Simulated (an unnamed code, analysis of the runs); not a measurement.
# linear Nb chain: one bond drawn out, part 2 of 3

How fast does the current decay across a gap in a linear Nb chain?

unnamed code; DFT PBE, plane waves, PAW; relaxation of a chain's period (the session's first sound run).

So far, conductance of the junction (G₀): step 4 (transmission, stretch of the bond -0.2 Å, k-mesh 1×1×5) 5.73; step 5 (stretch of the bond 0.3 Å) 5.40.

**6. Landauer integrals**

This step: Landauer integrals over the computed T(E), interpolated linearly between its energies (analysis of the runs above).

Conductance and thermopower are moments of T(E) over the thermal window; sliding the window along E stands for a gate that leaves T(E) rigid.

This step gave:

```yaml
conductance_at_300_k_interpolated_from_t_e: 5.400 G₀
thermopower_at_300_k: -0.01930 μV/K
lorenz_number_over_l0: 0.9933
```

T(E) held rigid; rough near sharp steps of T(E). The conductance at 300 K by shift of the leads' level:

```
shift of the leads' level (eV)  conductance at 300 K (G₀)
                         -1.65                       2.47
                         -1.55                       2.51
                         -1.40                       2.90
                         -1.30                       3.08
                         -1.20                       3.18
                         -1.10                       3.25
                         -0.95                       3.34
                         -0.85                       3.39
                         -0.75                       3.43
                         -0.65                       3.46
                         -0.50                       3.55
                         -0.40                       4.09
                         -0.30                       4.88
                         -0.15                       5.27
                         -0.05                       5.39
                          0.05                       5.39
                          0.15                       5.32
                          0.30                       5.21
                          0.40                       5.15
                          0.50                       5.10
                          0.65                       5.01
                          0.75                       4.93
                          0.85                       4.84
                          0.95                       4.76
                          1.10                       4.67
                          1.20                       4.63
                          1.30                       4.60
                          1.40                       4.58
                          1.55                       4.56
                          1.65                       4.54
```

T(E) held rigid; rough near sharp steps of T(E). Table of thermopower at 300 K by shift of the leads' level:

```
shift of the leads' level (eV)  thermopower at 300 K (μV/K)
                         -1.65                        -1.18
                         -1.55                        -2.61
                         -1.45                        -8.61
                         -1.40                        -7.00
                         -1.30                        -2.87
                         -1.20                        -1.84
                         -1.10                        -1.56
                         -1.05                        -1.42
                         -0.95                        -1.15
                         -0.85                       -0.934
                         -0.75                       -0.788
                         -0.65                       -0.719
                         -0.60                       -0.816
                         -0.50                        -4.19
                         -0.40                        -15.3
                         -0.30                        -7.44
                         -0.20                        -3.06
                         -0.15                        -2.35
                         -0.05                       -0.744
                          0.05                        0.533
                          0.15                         1.08
                          0.20                         1.11
                          0.30                        0.903
                          0.40                        0.711
                          0.50                        0.752
                          0.60                        0.975
                          0.65                         1.10
                          0.75                         1.28
                          0.85                         1.28
                          0.95                         1.12
                          1.05                        0.884
                          1.10                        0.768
                          1.20                        0.564
                          1.30                        0.400
                          1.40                        0.266
                          1.45                        0.217
                          1.55                        0.212
                          1.65                        0.465
```

The two levels move by half the bias each and T(E) is held rigid. Current from the zero-bias T(E) against bias:

```
bias (V)  current from the zero-bias T(E) (μA)
   0.000                                     0
   0.100                                  41.8
   0.200                                  83.4
   0.300                                   125
   0.400                                   166
   0.500                                   206
   0.600                                   245
   0.700                                   284
   0.800                                   320
   0.900                                   355
   1.000                                   389
   1.100                                   423
   1.200                                   456
   1.300                                   489
   1.400                                   521
   1.500                                   554
   1.600                                   586
   1.700                                   618
   1.800                                   650
   1.900                                   681
   2.000                                   713
```

By hand, Mott's formula: S = −(π²k²T/3e) d ln T/dE, and π²k²T/3e = 7.33 μV/K × eV at 300 K. The computed T is 5.39 at -0.075 eV and 5.39 at +0.065 eV, so d ln T/dE ≈ 0.00416 per eV and S ≈ -0.0305 μV/K, against -0.0193 from the integrals.

The thermopower is -0.0193 μV/K. The Lorenz ratio is 0.99, where the Wiedemann-Franz law gives 1. Moving the level by up to 0.1 eV either way gives -1.6 to 0.90 μV/K.

**7. The open system, stretch of the bond 0.7 Å, k-mesh 1×1×5**

This step: DFT PBE, plane waves, PAW; transmission of a junction in a chain (unnamed code).

The bond is now opened by 0.7 Å, the other bonds kept.

The cell differs from the one that the last finished run ended in (c 27.898 → 28.298 Å).

Contents of input.yaml:

```yaml
crystal:
  lattice:
    - [7.5, 0.0, 0.0]
    - [0.0, 7.5, 0.0]
    - [0.0, 0.0, 28.2975327274]
  atoms:
    - { symbol: Nb, position: [0.5, 0.5, 0.0] }
    - { symbol: Nb, position: [0.5, 0.5, 0.081271905] }
    - { symbol: Nb, position: [0.5, 0.5, 0.16254381] }
    - { symbol: Nb, position: [0.5, 0.5, 0.243815715] }
    - { symbol: Nb, position: [0.5, 0.5, 0.32508762] }
    - { symbol: Nb, position: [0.5, 0.5, 0.406359525] }
    - { symbol: Nb, position: [0.5, 0.5, 0.512368569] }
    - { symbol: Nb, position: [0.5, 0.5, 0.593640475] }
    - { symbol: Nb, position: [0.5, 0.5, 0.67491238] }
    - { symbol: Nb, position: [0.5, 0.5, 0.756184285] }
    - { symbol: Nb, position: [0.5, 0.5, 0.83745619] }
    - { symbol: Nb, position: [0.5, 0.5, 0.918728095] }
kpoints:
  mp_grid: { grid: [1, 1, 5] }
scf:
  occupations: { method: fermi_dirac, width: 0.05 }
hamiltonian:
  xc: pbe
output:
  transmission:
    e_range: [-2, 2]
    de: 0.035
    kmesh: [1, 1]
    reduced_basis: true
    leads: [[11, 0]]
  dos: { projected: true, e_range: [-4, 3] }
  write_potential: true
  write_density: true
  volumetric_format: npy
```

Launch:

```sh
$ dft run input.yaml --threads 4 --pin off --max-ram 8192MiB --backend cpu --events-out ev --progress --plain --runs-dir out
```

Wall time 43 s (4 threads of Arm Neoverse V2, shared host); peak memory 2.4 GiB; 2.7 min of CPU time.

The conductance is 3.57 G₀, with 6 channels a spin open in the lead. The conductance is 0.66 times that of the last run that gave one. The lead's Hamiltonian steps by 12.0 meV, which the program lets pass, though it counts in the error estimate.

**8. Transmission between the leads, stretch of the bond 1.2 Å, k-mesh 1×1×5**

The bond is now opened by 1.2 Å, the other bonds kept.

The cell differs from the one that the last finished run ended in (c 28.298 → 28.798 Å).

input.yaml, the sections that differ from step 7:

```yaml
crystal:
  lattice:
    - [7.5, 0.0, 0.0]
    - [0.0, 7.5, 0.0]
    - [0.0, 0.0, 28.7975327274]
  atoms:
    - { symbol: Nb, position: [0.5, 0.5, 0.0] }
    - { symbol: Nb, position: [0.5, 0.5, 0.079860814] }
    - { symbol: Nb, position: [0.5, 0.5, 0.159721627] }
    - { symbol: Nb, position: [0.5, 0.5, 0.239582441] }
    - { symbol: Nb, position: [0.5, 0.5, 0.319443254] }
    - { symbol: Nb, position: [0.5, 0.5, 0.399304068] }
    - { symbol: Nb, position: [0.5, 0.5, 0.520835118] }
    - { symbol: Nb, position: [0.5, 0.5, 0.600695932] }
    - { symbol: Nb, position: [0.5, 0.5, 0.680556746] }
    - { symbol: Nb, position: [0.5, 0.5, 0.760417559] }
    - { symbol: Nb, position: [0.5, 0.5, 0.840278373] }
    - { symbol: Nb, position: [0.5, 0.5, 0.920139186] }
# kpoints, scf, hamiltonian, output: as in step 7
```

Run time: 45 s. Hardware: 4 threads; peak memory 2.4 GiB.

The transmission, one spin by energy, zero at the Fermi level:

```
energy (eV)  transmission, one spin
      -2.00                   0.494
      -1.90                   0.567
      -1.79                   0.652
      -1.69                   0.751
      -1.58                   0.874
      -1.48                    1.07
      -1.37                    1.14
      -1.23                    1.16
      -1.12                    1.19
      -1.02                    1.21
      -0.92                    1.24
      -0.81                    1.27
      -0.70                    1.30
      -0.60                    1.33
      -0.49                    1.37
      -0.39                    1.43
      -0.28                    1.54
      -0.18                    1.64
      -0.07                    1.81
      -0.01                    1.86
       0.07                    1.81
       0.17                    1.69
       0.28                    1.61
       0.38                    1.57
       0.48                    1.53
       0.59                    1.49
       0.69                    1.46
       0.80                    1.44
       0.91                    1.44
       1.01                    1.45
       1.11                    1.47
       1.22                    1.50
       1.36                    1.55
       1.47                    1.58
       1.57                    1.61
       1.68                    1.61
       1.78                    1.58
       1.89                    1.54
       1.99                    1.86
```

The conductance is 1.84 G₀, with 6 channels a spin open in the lead. The conductance is 0.52 times that of the last run that gave one. The lead's Hamiltonian steps by 18.1 meV, which the program lets pass, though it counts in the error estimate.

**9. Transmission, stretch of the bond 1.8 Å, k-mesh 1×1×5**

The bond is now opened by 1.8 Å, the other bonds kept.

The cell differs from the one that the last finished run ended in (c 28.798 → 29.398 Å).

Contents of input.yaml:

```yaml
crystal:
  lattice:
    - [7.5, 0.0, 0.0]
    - [0.0, 7.5, 0.0]
    - [0.0, 0.0, 29.3975327274]
  atoms:
    - { symbol: Nb, position: [0.5, 0.5, 0.0] }
    - { symbol: Nb, position: [0.5, 0.5, 0.078230864] }
    - { symbol: Nb, position: [0.5, 0.5, 0.156461729] }
    - { symbol: Nb, position: [0.5, 0.5, 0.234692593] }
    - { symbol: Nb, position: [0.5, 0.5, 0.312923457] }
    - { symbol: Nb, position: [0.5, 0.5, 0.391154322] }
    - { symbol: Nb, position: [0.5, 0.5, 0.530614814] }
    - { symbol: Nb, position: [0.5, 0.5, 0.608845678] }
    - { symbol: Nb, position: [0.5, 0.5, 0.687076543] }
    - { symbol: Nb, position: [0.5, 0.5, 0.765307407] }
    - { symbol: Nb, position: [0.5, 0.5, 0.843538271] }
    - { symbol: Nb, position: [0.5, 0.5, 0.921769136] }
kpoints:
  mp_grid: { grid: [1, 1, 5] }
scf:
  occupations: { method: fermi_dirac, width: 0.05 }
hamiltonian:
  xc: pbe
output:
  transmission:
    e_range: [-2, 2]
    de: 0.035
    kmesh: [1, 1]
    reduced_basis: true
    leads: [[11, 0]]
  dos: { projected: true, e_range: [-4, 3] }
  write_potential: true
  write_density: true
  volumetric_format: npy
  elf: true
```

Run time: 46 s. Hardware: 4 threads; peak memory 2.5 GiB.

The conductance is 1.13 G₀, with 6 channels a spin open in the lead. The conductance is 0.61 times that of the last run that gave one. The lead's Hamiltonian steps by 19.4 meV, which the program lets pass, though it counts in the error estimate.

**10. Conductance and thermopower from T(E)**

This step: Landauer integrals over the computed T(E), interpolated linearly between its energies (analysis of the runs above).

This step gave:

- conductance at 300 K, interpolated from T(E): 1.128 G₀
- thermopower at 300 K: -0.3468 μV/K
- Lorenz number over L0: 0.9889

T(E) held rigid; rough near sharp steps of T(E). Table of conductance at 300 K by shift of the leads' level:

shift of the leads' level (eV), conductance at 300 K (G₀) and a bar from the least value:
```
    -1.65       0.21 
    -1.55       0.28 ##
    -1.40       0.54 ##########
    -1.30       0.63 #############
    -1.20       0.69 ###############
    -1.10       0.78 ##################
    -0.95       0.89 ######################
    -0.85       0.93 #######################
    -0.75       0.94 #######################
    -0.65       0.95 #######################
    -0.50       0.97 ########################
    -0.40       1.00 #########################
    -0.30       1.03 ##########################
    -0.15       1.08 ############################
    -0.05       1.12 #############################
     0.05       1.13 #############################
     0.15       1.11 ############################
     0.30       1.09 ############################
     0.40       1.09 ############################
     0.50       1.09 ############################
     0.65       1.08 ############################
     0.75       1.09 ############################
     0.85       1.09 ############################
     0.95       1.10 ############################
     1.10       1.11 ############################
     1.20       1.12 #############################
     1.30       1.13 #############################
     1.40       1.14 ##############################
     1.55       1.16 ##############################
     1.65       1.16 ##############################
```

T(E) held rigid; rough near sharp steps of T(E). The thermopower at 300 K by shift of the leads' level:

```
shift of the leads' level (eV)  thermopower at 300 K (μV/K)
                          -1.6                        -22.9
                          -1.4                        -19.7
                          -1.2                        -7.98
                          -1.0                        -5.83
                          -0.8                        -1.02
                          -0.6                       -0.923
                          -0.4                        -2.37
                          -0.2                        -2.53
                           0.0                       -0.347
                           0.2                        0.854
                           0.4                        0.219
                           0.6                       0.0291
                           0.8                       -0.300
                           1.0                       -0.564
                           1.2                       -0.739
                           1.4                       -0.700
                           1.6                      -0.0711
```

The two levels move by half the bias each and T(E) is held rigid. Table of current from the zero-bias T(E) by bias:

```
bias (V)  current from the zero-bias T(E) (μA)
   0.000                                     0
   0.100                                  8.72
   0.200                                  17.4
   0.300                                  25.9
   0.400                                  34.4
   0.500                                  42.7
   0.600                                  51.0
   0.700                                  59.2
   0.800                                  67.3
   0.900                                  75.3
   1.000                                  83.3
   1.100                                  91.3
   1.200                                  99.2
   1.300                                   107
   1.400                                   115
   1.500                                   123
   1.600                                   131
   1.700                                   138
   1.800                                   146
   1.900                                   154
   2.000                                   162
```

The thermopower is -0.347 μV/K. The Lorenz ratio is 0.99, where the Wiedemann-Franz law gives 1. Moving the level by up to 0.1 eV either way gives -2.5 to 1.1 μV/K.

**11. Transmission between the leads, stretch of the bond 2.5 Å, k-mesh 1×1×4**

This step: DFT PBE, plane waves, PAW; transmission of a junction in a chain (unnamed code).

The bond is now opened by 2.5 Å, the other bonds kept.

The cell differs from the one that the last finished run ended in (c 29.398 → 30.098 Å).

Contents of input.yaml:

```yaml
crystal:
  lattice:
    - [7.5, 0.0, 0.0]
    - [0.0, 7.5, 0.0]
    - [0.0, 0.0, 30.0975327274]
  atoms:
    - { symbol: Nb, position: [0.5, 0.5, 0.0] }
    - { symbol: Nb, position: [0.5, 0.5, 0.076411393] }
    - { symbol: Nb, position: [0.5, 0.5, 0.152822785] }
    - { symbol: Nb, position: [0.5, 0.5, 0.229234178] }
    - { symbol: Nb, position: [0.5, 0.5, 0.305645571] }
    - { symbol: Nb, position: [0.5, 0.5, 0.382056964] }
    - { symbol: Nb, position: [0.5, 0.5, 0.541531644] }
    - { symbol: Nb, position: [0.5, 0.5, 0.617943036] }
    - { symbol: Nb, position: [0.5, 0.5, 0.694354429] }
    - { symbol: Nb, position: [0.5, 0.5, 0.770765822] }
    - { symbol: Nb, position: [0.5, 0.5, 0.847177215] }
    - { symbol: Nb, position: [0.5, 0.5, 0.923588607] }
kpoints:
  mp_grid: { grid: [1, 1, 4] }
scf:
  occupations: { method: fermi_dirac, width: 0.05 }
hamiltonian:
  xc: pbe
output:
  transmission:
    e_range: [-2, 2]
    de: 0.035
    kmesh: [1, 1]
    reduced_basis: true
    leads: [[11, 0]]
  dos: { projected: true, e_range: [-4, 3] }
  write_potential: true
  write_density: true
  volumetric_format: npy
```

Elapsed: 46 s, on 4 threads; peak memory 2.5 GiB; 2.8 min of CPU time.

The conductance is 0.688 G₀, with 6 channels a spin open in the lead. The conductance is 0.61 times that of the last run that gave one. The lead's Hamiltonian steps by 18.6 meV, which the program lets pass, though it counts in the error estimate.

(Part 2 of 3 ends here.)

[Logs are printed without paths, hosts, clocks, repeated set-up lines and the standing remarks that a program may print on its own settings, such as how far it seeks lower states.]

[Hosts, paths, dates, database ids (printed as entryN), source tags and the programs' standing remarks are cut or masked in the printed files.]
